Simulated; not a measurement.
# Simulated STM of Co(0001)-(√3×√3)R30°-Te, hcp site, part 2 of 4

Wanted: filled- and empty-state images of Co(0001)-(√3×√3)R30°-Te, hcp site.

Plane-wave DFT, PBE-D3(BJ), built-in PAW (the session's first sound run).

So far. Step 2 (Relaxing the slab): The work function of the upper face is 4.49 eV.

## (3) Band densities for the images

This step: plane-wave DFT, PBE-D3(BJ), built-in PAW; Tersoff-Hamann images.

In the Tersoff-Hamann model the current follows the density of the states between the Fermi level and the bias, at the tip's place. That density is a faint tail, so the mesh is dense, empty bands are added and converged tightly, and narrow windows give the spectrum.

Input file input.yaml:

```yaml
crystal:
  lattice:
    - [4.347447527, 0.0, 0.0]
    - [2.1737237635, 3.765, 0.0]
    - [0.0, 0.0, 25.3758277229]
  atoms:
    - { symbol: Co, position: [0.0, 0.3333333333, 0.334964443], spin: 1.7 }
    - { symbol: Co, position: [0.3333333333, 0.6666666667, 0.334964443], spin: 1.7 }
    - { symbol: Co, position: [0.6666666667, 0.0, 0.334964443], spin: 1.7 }
    - { symbol: Co, position: [-1.7e-09, 0.0, 0.4151829101], spin: 1.7 }
    - { symbol: Co, position: [0.333333335, 0.3333333317, 0.4151829101], spin: 1.7 }
    - { symbol: Co, position: [0.6666666667, 0.6666666683, 0.4151829101], spin: 1.7 }
    - { symbol: Co, position: [0.0, 0.3333333333, 0.4938397592], spin: 1.7 }
    - { symbol: Co, position: [0.3333333333, 0.6666666667, 0.4938397592], spin: 1.7 }
    - { symbol: Co, position: [0.6666666667, 0.0, 0.4950801442], spin: 1.7 }
    - { symbol: Co, position: [0.0095045224, 0.0, 0.5709526476], spin: 1.7 }
    - { symbol: Co, position: [0.3238288109, 0.3428378557, 0.5709526476], spin: 1.7 }
    - { symbol: Co, position: [0.6666666667, 0.6571621443, 0.5709526476], spin: 1.7 }
    - { symbol: Te, position: [0.6666666667, 1.0, 0.6501495053] }
magnetization:
  spin_polarized: true
kpoints:
  mp_grid: { grid: [18, 18, 1] }
hamiltonian:
  xc: pbe
  dispersion: d3bj
scf:
  occupations: { method: fermi_dirac, width: 0.05 }
  convergence: { dr2_threshold: 1.0e-09 }
  n_extra_bands: 26
efield:
  axis: 3
  dipole_correction: true
  ramp_position: 0.97
  ramp_width: 0.06
output:
  band_densities:
    - { e_range: [-0.05, 0] }
    - { e_range: [-0.4, 0] }
    - { e_range: [-1.2, 0] }
    - { e_range: [0, 0.05] }
    - { e_range: [0, 0.4] }
    - { e_range: [0, 1.2] }
    - { e_range: [-2.0, -1.8] }
    - { e_range: [-1.8, -1.6] }
    - { e_range: [-1.6, -1.4] }
    - { e_range: [-1.4, -1.2] }
    - { e_range: [-1.2, -1.0] }
    - { e_range: [-1.0, -0.8] }
    - { e_range: [-0.8, -0.6] }
    - { e_range: [-0.6, -0.4] }
    - { e_range: [-0.4, -0.2] }
    - { e_range: [-0.2, 0.0] }
    - { e_range: [0.0, 0.2] }
    - { e_range: [0.2, 0.4] }
    - { e_range: [0.4, 0.6] }
    - { e_range: [0.6, 0.8] }
    - { e_range: [0.8, 1.0] }
    - { e_range: [1.0, 1.2] }
    - { e_range: [1.2, 1.4] }
    - { e_range: [1.4, 1.6] }
    - { e_range: [1.6, 1.8] }
    - { e_range: [1.8, 2.0] }
  band_residual_tolerance: 0.0001
  dos: { projected: true, e_range: [-5, 4] }
  write_potential: true
  write_density: true
  volumetric_format: npy
```

The run is started by

```
$ dft run input.yaml --threads 8 --pin off --max-ram 12288MiB --backend cpu --events-out ev --progress --plain --runs-dir out
```

Numbers of over 12 decimals in the logs are rounded to 6 here.

The program printed:

```text
Warning: the band count 136 (scf.n_extra_bands) hosts the net moment |M| = 20.4000 μB (N_el = 220) but caps the reachable moment at 2·n_bands − N_el = 52.0000 μB, below the 145 bands that the automatic rule leaves for it — a moment growing past the seed, or the majority channel's smearing tail, pins there with fewer empty majority states than that count leaves; raise or omit scf.n_extra_bands unless the cap is intended
[...]
Crystal: 13 atoms, lattice volume = 415.355 Å³
Basis set: ecut = 420 eV, 8143 PW (Γ)
Bands: 136, of which v1, the nominal top of the filled ones, is band 110 counted from 1 (109 counted from 0)
Symmetry: 6 space group operations
k-points: 37 of 324 (time reversal used)
[...]
Starting moments: Σ|m| = 20.4 μB on 12 of 13 sites
[...]
SCF iter   1: F=—  HF=-68489.050916 eV  |F-HF|=—  |Δ(HF+E_count)|=         —  Δρ=4.45e-2 (↑1.78e-2 ↓4.45e-2)  dr2=3.96e1  dr2_m=2.29e0  M=19.997 μB ∫|m|=20.951 μB  β_m=1.00  ethr=3.10e-3  p=-0.000 e·Å  D=-1.25e-6 V/Å  ΔV_dip=0.00 eV  dr2_dipole=5.77e0  V_vac-E_F(+/−)=7.19/7.19 eV  ⟨swp⟩=9.0  Hψ=49979  notcnv=0  defer=211
[...]
SCF iter  18: F=-68495.089064 eV  HF=-68495.089064 eV  |F-HF|=4.37e-11  |Δ(HF+E_count)|=  8.73e-11  Δρ=3.55e-7 (↑1.25e-7 ↓3.55e-7)  dr2=7.96e-10  dr2_m=1.31e-10  M=19.421 μB ∫|m|=21.499 μB  ethr=1.00e-12  p=0.043 e·Å  D=1.89e-2 V/Å  ΔV_dip=-0.48 eV  dr2_dipole=6.34e-11  V_vac-E_F(+/−)=4.49/4.97 eV  ⟨swp⟩=15.0  Hψ=47153  notcnv=0
SCF 1 converged in 18 iterations: F = -68495.089064 eV  dr2 = 7.96e-10
[...]
solved again in the potential of the output density, not every published eigenvalue holds within its bar: in spin ↑, 57 eigenvalues moved, the lowest at band 5; the one that moved furthest (k=0, band 6), published at -92.270 eV, moved by -0.00015 eV, against a bar of 0.00014 eV; in spin ↓, 51 eigenvalues moved, the lowest at band 10; the one that moved furthest (k=0, band 11), published at -90.073 eV, moved by -0.000 [...]
[...]
NSCF: frozen V_eff on 28 k-points
efield: sawtooth ramp at fractional position 0.9700 (kept from the solve that this one continues, or follows in the run), width 0.0600; the density the first Hamiltonian is built on has a dipole p = 0.043 e·Å; the dipole correction subtracts the counter field D = 1.89e-2 V/Å, which shifts the + side's vacuum level by -0.48 eV against the − side's; the planar-averaged density in the ramp window peaks in size at 1.6e-5 e/Å³
SCF converged after 18 iterations
Magnetization: 19.4208 μB (119.7104 up, 100.2896 down)
Absolute magnetization: 21.5075 μB (∫|ρ↑−ρ↓|, with the PAW one-centre terms)
[...]
Per-site moments (μB) at R_I (Å): [(1.822509, 1.030734), (1.822509, 1.030734), (1.824290, 1.030734), (1.738137, 1.017461), (1.738137, 1.017461), (1.738137, 1.017461), (1.623262, 0.999488), (1.623262, 0.999488), (1.693584, 1.004366), (1.562148, 0.999488), (1.562148, 0.999488), (1.562148, 0.999488), (-0.027949, 1.032102)]
Free energy (F): -68495.089064 eV
[...]
Internal energy: -68494.981403 eV  (E = F + TS)
E sigma→0 (E₀):  -68495.035233 eV
Entropy (-TS):   -0.107660 eV (-8.282 meV/atom)
Fermi energy:    3.742346 eV
Dipole field:    D = 0.018907 V/Å  (p = 0.043398 e·Å, saw-weighted, corrected)
Work function:   Φ+ = 4.4924 eV   Φ− = 4.9722 eV
[...]
--- Band table (eV; the first three rows and the last of 74) ---
  k-point 0 ↑: bands = [... 106 lower, 2.4309, 2.4350, 2.5622, 2.5622, 2.6669, 2.6669, 2.8322, 2.8322, ... 22 higher]
  k-point 1 ↑: bands = [... 106 lower, 2.4328, 2.4383, 2.5681, 2.5715, 2.6325, 2.6674, 2.8348, 2.8404, ... 22 higher]
  k-point 2 ↑: bands = [... 106 lower, 2.4234, 2.4586, 2.5256, 2.5890, 2.5935, 2.6698, 2.8413, 2.8478, ... 22 higher]
  k-point 36 ↓: bands = [... 106 lower, 4.3480, 4.3480, 4.4277, 4.4407, 4.4407, 4.5568, 4.5568, 4.5689, ... 22 higher]
--- Band densities, each state counted as filled ---
  window                                       electrons  max residual (eV)  cut levels
  e_range: [-0.05, 0]                0.108025 + 0.567901             3.3e-6           0
  e_range: [-0.4, 0]                 1.379630 + 4.250000             3.8e-6           0
  e_range: [-1.2, 0]               12.780864 + 17.737654             4.1e-6           0
  e_range: [0, 0.05]                 0.203704 + 0.561728             3.4e-6           0
  e_range: [0, 0.4]                  1.469136 + 4.472222             1.0e-5           0
  e_range: [0, 1.2]                 2.935185 + 18.163580             3.4e-5           0
  e_range: [-2, -1.8]                2.422840 + 1.283951             2.5e-6           0
  e_range: [-1.8, -1.6]              2.932099 + 1.135802             2.4e-6           0
  e_range: [-1.6, -1.4]              3.527778 + 2.311728             2.4e-6           0
  e_range: [-1.4, -1.2]              2.429012 + 2.453704             2.5e-6           0
  e_range: [-1.2, -1]                3.611111 + 3.358025             2.5e-6           0
  e_range: [-1, -0.8]                3.879630 + 4.064815             2.5e-6           0
  e_range: [-0.8, -0.6]              3.074074 + 3.537037             2.4e-6           0
  e_range: [-0.6, -0.4]              0.836420 + 2.527778             2.4e-6           0
  e_range: [-0.4, -0.2]              0.750000 + 2.895062             2.5e-6           0
  e_range: [-0.2, 0]                 0.629630 + 1.354938             3.3e-6           0
  e_range: [0, 0.2]                  0.777778 + 2.299383             8.4e-6           0
  e_range: [0.2, 0.4]                0.691358 + 2.172840             1.0e-5           0
  e_range: [0.4, 0.6]                0.166667 + 2.216049             2.2e-5           0
  e_range: [0.6, 0.8]                0.462963 + 2.774691             3.4e-5           0
  e_range: [0.8, 1]                  0.500000 + 4.074074             3.4e-5           0
  e_range: [1, 1.2]                  0.336420 + 4.626543             2.6e-5           0
  e_range: [1.2, 1.4]                0.259259 + 1.876543             3.5e-5           0
  e_range: [1.4, 1.6]                0.425926 + 0.611111             2.6e-5           0
  e_range: [1.6, 1.8]                0.305556 + 0.555556             2.4e-5           0
  e_range: [1.8, 2]                  0.277778 + 0.638889             1.1e-5           0
```

The job ended after 3.1 min (8 threads of Intel Xeon Platinum 8175M at 2.50GHz (Skylake/Cascade Lake), shared host; peak memory 5.4 GiB; 24 min of CPU time).

In the SCF lines HF is the Harris–Foulkes energy and dr2 the Hartree energy of the density residual, in eV; the loop may stop once dr2 is under the threshold and the program's other checks hold. Hψ counts applications of the Hamiltonian.

This step gave:

| Property | Result |
| --- | --- |
| energy at zero smearing | -68495.0352 eV |
| total moment | 19.42 μB |
| work function, upper face | 4.492 eV |
| work function, lower face | 4.972 eV |
| dipole along the normal | 0.04340 e·Å |
| decay constant at -0.05 V | 1.122 Å⁻¹ |
| decay constant at -0.4 V | 1.184 Å⁻¹ |
| decay constant at -1.2 V | 1.217 Å⁻¹ |
| decay constant at +0.05 V | 1.093 Å⁻¹ |
| decay constant at +0.4 V | 1.143 Å⁻¹ |
| decay constant at +1.2 V | 1.088 Å⁻¹ |
| step between the vacuum levels | -0.4798 eV |

Tip height over the top atom over a1 and a2. Constant current at the density 1.857e-05 e/Å^3, sample bias +0.05 V.

Ten even steps from '_' (2.80 Å) to '@' (3.19 Å), each cell a mean:
```
++==----::::::::::--==++**####%%%%@@@@@@@@@@@@@@@@@@%%####**
**++==--::::....::----==++**####%%%%@@@@@@@@@@@@@@@@%%%%##**
**++==--::::......::----==++**####%%%%@@@@@@@@@@@@@@%%%%##**
**++==--::::..........::--==++****####%%%%%%%%%%%%%%%%%%##**
**++==----::..______....::--==++++**######%%%%%%%%%%%%####**
++++==----::..__________..::----==++++****##############****
++====--::::..____________....::--====++++****************++
====----::::....____________....::::--======++++++++++++++++
==------::::....______________....::::::----================
----::::::::........................::::::::::--------------
::::::::::::::::::::::::::::::::::::::::::::::::::::::::::::
..........::::::::::--------------::::::::::::..............
____......::::::------==============------::::::....________
______....::::----======++++++++++++======----::::....______
________..::::--====++++**************++++++==----::....____
________..::----==++++****############******++====--::....__
________..::----==++****######%%%%%%%%######****++==----::..
..........::----==++****##%%%%%%%%%%%%%%%%%%####**++++==--::
::........::::--==++**####%%%%%%@@@@@@@@@@%%%%%%##****++==--
--::::....::::--==++****##%%%%@@@@@@@@@@@@@@@@%%%%##****++==
==--::::::::::--====++**##%%%%@@@@@@@@@@@@@@@@@@%%%%##****++
++==--::::::::::--==++**####%%%%@@@@@@@@@@@@@@@@@@%%%%##**++
```
Columns: a1 from 0 to 0.967; rows upwards: a2 from 0 to 0.967.

Tip height over the top atom over a1 and a2. Constant current at the density 8.336e-07 e/Å^3, sample bias +0.05 V, tip polarisation 0.4 along the up spin.

Values in Å, 12 rows by 16 columns, each cell a mean:
```
4.502 4.487 4.478 4.475 4.480 4.491 4.506 4.523 4.538 4.550 4.557 4.559 4.556 4.548 4.535 4.520
4.508 4.492 4.479 4.472 4.472 4.478 4.491 4.506 4.522 4.535 4.545 4.550 4.551 4.546 4.536 4.524
4.507 4.493 4.480 4.470 4.465 4.467 4.475 4.486 4.501 4.514 4.525 4.532 4.536 4.535 4.530 4.520
4.502 4.491 4.480 4.470 4.463 4.461 4.465 4.472 4.483 4.493 4.503 4.511 4.517 4.518 4.516 4.511
4.491 4.485 4.478 4.472 4.466 4.463 4.463 4.466 4.471 4.477 4.484 4.489 4.494 4.497 4.497 4.495
4.479 4.478 4.476 4.474 4.473 4.471 4.471 4.471 4.473 4.474 4.476 4.477 4.479 4.480 4.480 4.480
4.467 4.470 4.474 4.477 4.480 4.484 4.486 4.487 4.486 4.484 4.481 4.477 4.474 4.470 4.468 4.467
4.461 4.465 4.472 4.479 4.488 4.495 4.501 4.505 4.505 4.503 4.498 4.490 4.482 4.473 4.466 4.462
4.462 4.464 4.471 4.482 4.494 4.505 4.515 4.523 4.526 4.525 4.520 4.512 4.501 4.488 4.476 4.467
4.470 4.467 4.472 4.482 4.495 4.510 4.523 4.534 4.541 4.543 4.540 4.532 4.521 4.507 4.492 4.479
4.481 4.474 4.474 4.480 4.493 4.509 4.525 4.538 4.549 4.554 4.555 4.550 4.541 4.527 4.512 4.495
4.493 4.481 4.475 4.478 4.488 4.503 4.519 4.535 4.548 4.556 4.560 4.559 4.552 4.541 4.526 4.509
```
Columns: a1 from 0 to 0.967; rows upwards: a2 from 0 to 0.967.

Tip height over the top atom over a1 and a2. Constant current at the density 9.156e-06 e/Å^3, sample bias +1.2 V.

Values in Å, 12 rows by 16 columns, each cell a mean:
```
4.50 4.48 4.47 4.47 4.47 4.49 4.51 4.53 4.55 4.57 4.57 4.58 4.57 4.56 4.55 4.53
4.51 4.49 4.47 4.46 4.46 4.47 4.49 4.51 4.53 4.55 4.56 4.57 4.57 4.56 4.55 4.53
4.51 4.49 4.47 4.46 4.45 4.46 4.47 4.48 4.50 4.52 4.53 4.54 4.55 4.55 4.54 4.53
4.50 4.49 4.47 4.46 4.45 4.45 4.45 4.46 4.48 4.49 4.50 4.51 4.52 4.52 4.52 4.51
4.49 4.48 4.47 4.46 4.46 4.45 4.45 4.45 4.46 4.47 4.48 4.49 4.49 4.50 4.50 4.49
4.47 4.47 4.47 4.46 4.46 4.46 4.46 4.46 4.46 4.46 4.47 4.47 4.47 4.47 4.47 4.47
4.46 4.46 4.46 4.47 4.47 4.48 4.48 4.48 4.48 4.48 4.47 4.47 4.46 4.46 4.46 4.46
4.45 4.45 4.46 4.47 4.48 4.49 4.50 4.51 4.51 4.50 4.50 4.49 4.47 4.46 4.46 4.45
4.45 4.45 4.46 4.48 4.49 4.51 4.52 4.53 4.53 4.53 4.53 4.51 4.50 4.48 4.47 4.46
4.46 4.46 4.46 4.48 4.49 4.51 4.53 4.54 4.55 4.56 4.55 4.54 4.53 4.51 4.49 4.47
4.47 4.46 4.46 4.47 4.49 4.51 4.53 4.55 4.56 4.57 4.57 4.57 4.55 4.54 4.51 4.49
4.49 4.47 4.47 4.47 4.48 4.50 4.52 4.55 4.56 4.57 4.58 4.58 4.57 4.55 4.53 4.51
```
Columns: a1 from 0 to 0.967; rows upwards: a2 from 0 to 0.967.

Tip height over the top atom over a1 and a2. Constant current at the density 3.625e-06 e/Å^3, sample bias -1.2 V.

Values in Å, 12 rows by 16 columns, each cell a mean:
```
4.50 4.48 4.46 4.46 4.47 4.48 4.51 4.53 4.56 4.58 4.59 4.59 4.59 4.58 4.56 4.53
4.51 4.49 4.47 4.45 4.45 4.46 4.48 4.51 4.53 4.56 4.57 4.58 4.58 4.57 4.56 4.54
4.51 4.49 4.47 4.45 4.44 4.45 4.46 4.48 4.50 4.52 4.54 4.55 4.56 4.55 4.55 4.53
4.50 4.48 4.47 4.45 4.44 4.44 4.44 4.45 4.47 4.49 4.50 4.52 4.53 4.53 4.52 4.52
4.48 4.47 4.46 4.45 4.44 4.44 4.44 4.44 4.45 4.46 4.47 4.48 4.49 4.49 4.49 4.49
4.46 4.46 4.46 4.46 4.45 4.45 4.45 4.45 4.45 4.46 4.46 4.46 4.46 4.47 4.47 4.47
4.45 4.45 4.46 4.46 4.47 4.47 4.48 4.48 4.48 4.47 4.47 4.46 4.46 4.45 4.45 4.44
4.44 4.44 4.45 4.47 4.48 4.49 4.50 4.51 4.51 4.50 4.49 4.48 4.47 4.46 4.44 4.44
4.44 4.44 4.45 4.47 4.49 4.51 4.52 4.54 4.54 4.54 4.53 4.52 4.50 4.48 4.46 4.45
4.45 4.45 4.45 4.47 4.49 4.51 4.54 4.55 4.56 4.57 4.56 4.55 4.53 4.51 4.49 4.47
4.47 4.46 4.46 4.47 4.49 4.51 4.54 4.56 4.58 4.59 4.59 4.58 4.56 4.54 4.52 4.49
4.49 4.47 4.46 4.46 4.48 4.50 4.53 4.55 4.58 4.59 4.60 4.59 4.58 4.56 4.54 4.51
```
Columns: a1 from 0 to 0.967; rows upwards: a2 from 0 to 0.967.

Density over a1 and a2. Constant height 4.5 Å over the top atom, sample bias +0.05 V, tip polarisation 0.4 along the up spin.

Values in units of 1e-7 e/Å³, 12 rows by 16 columns, each cell a mean:
```
8.4 8.1 7.9 7.9 8.0 8.2 8.5 8.8 9.1 9.3 9.5 9.5 9.5 9.3 9.0 8.7
8.5 8.2 8.0 7.8 7.8 8.0 8.2 8.5 8.8 9.0 9.2 9.4 9.4 9.3 9.1 8.8
8.5 8.2 8.0 7.8 7.7 7.8 7.9 8.1 8.4 8.6 8.8 9.0 9.0 9.0 8.9 8.7
8.4 8.2 8.0 7.8 7.7 7.7 7.7 7.8 8.0 8.2 8.4 8.6 8.7 8.7 8.6 8.5
8.2 8.1 8.0 7.8 7.8 7.7 7.7 7.7 7.8 7.9 8.0 8.1 8.2 8.3 8.3 8.3
8.0 7.9 7.9 7.9 7.9 7.8 7.8 7.8 7.9 7.9 7.9 7.9 8.0 8.0 8.0 8.0
7.8 7.8 7.9 7.9 8.0 8.0 8.1 8.1 8.1 8.1 8.0 7.9 7.9 7.8 7.8 7.8
7.7 7.7 7.8 8.0 8.1 8.2 8.4 8.4 8.4 8.4 8.3 8.2 8.0 7.9 7.8 7.7
7.7 7.7 7.8 8.0 8.2 8.4 8.6 8.8 8.8 8.8 8.7 8.6 8.3 8.1 7.9 7.8
7.8 7.8 7.8 8.0 8.3 8.5 8.8 9.0 9.1 9.2 9.1 9.0 8.7 8.5 8.2 8.0
8.0 7.9 7.9 8.0 8.2 8.5 8.8 9.1 9.3 9.4 9.4 9.3 9.1 8.9 8.6 8.2
8.2 8.0 7.9 8.0 8.1 8.4 8.7 9.0 9.3 9.5 9.6 9.5 9.4 9.2 8.8 8.5
```
Columns: a1 from 0 to 0.967; rows upwards: a2 from 0 to 0.967.

The local density of states 4 A over the top atom by energy, zero at the Fermi level; values in e/(Å³ eV):

```
energy (eV)  mean over the cell  over Te (atom 13)  over Co (atom 10)
      -1.90              3.9e-6             8.2e-6             3.8e-6
      -1.70              5.0e-6             9.8e-6             4.9e-6
      -1.50              6.7e-6             1.0e-5             6.7e-6
      -1.30              2.5e-6             4.5e-6             2.5e-6
      -1.10              4.3e-6             6.5e-6             4.3e-6
      -0.90              6.6e-6             1.1e-5             6.6e-6
      -0.70              7.5e-6             1.1e-5             7.5e-6
      -0.50              1.1e-5             1.6e-5             1.1e-5
      -0.30              1.5e-5             1.8e-5             1.5e-5
      -0.10              1.7e-5             2.3e-5             1.7e-5
      -0.03              3.6e-5             5.1e-5             3.6e-5
       0.03              4.3e-5             5.5e-5             4.3e-5
       0.10              2.5e-5             3.4e-5             2.5e-5
       0.30              1.3e-5             2.1e-5             1.3e-5
       0.50              5.6e-6             7.8e-6             5.5e-6
       0.70              1.7e-5             2.3e-5             1.7e-5
       0.90              3.3e-5             3.9e-5             3.3e-5
       1.10              4.4e-5             5.1e-5             4.4e-5
       1.30              2.6e-5             3.5e-5             2.6e-5
       1.50              2.7e-5             4.1e-5             2.7e-5
       1.70              3.1e-5             5.2e-5             3.0e-5
       1.90              3.9e-5             4.4e-5             3.9e-5
```

Table of spin polarisation of the vacuum states at 4 A by energy, zero at the Fermi level:

```
energy (eV)  mean over the cell  over Te (atom 13)  over Co (atom 10)
      -1.90               0.225             0.0765              0.237
      -1.70               0.634              0.613              0.637
      -1.50               0.808              0.828              0.807
      -1.30               0.608              0.733              0.603
      -1.10              0.0113              0.127            0.00164
      -0.90             -0.0711            -0.0852            -0.0707
      -0.70              -0.285             -0.225             -0.291
      -0.50               0.143              0.220              0.135
      -0.30               0.199             0.0689              0.201
      -0.10               0.492              0.398              0.495
      -0.03               0.376              0.287              0.379
       0.03               0.400              0.302              0.405
       0.10               0.381              0.272              0.386
       0.30               0.600              0.547              0.604
       0.50              -0.455             -0.271             -0.459
       0.70               0.157              0.441              0.148
       0.90              -0.387             -0.242             -0.391
       1.10              -0.601             -0.520             -0.603
       1.30              -0.719             -0.735             -0.718
       1.50              -0.346             -0.251             -0.347
       1.70               0.119             0.0860              0.120
       1.90              -0.116             -0.234             -0.113
```

(Continued in part 3 of 4.)

[Logs are printed without paths, hosts, clocks, repeated set-up lines and the standing remarks that a program may print on its own settings, such as how far it seeks lower states.]

[Hosts, paths, dates, database ids (printed as entryN), source tags and the programs' standing remarks are cut or masked in the printed files.]
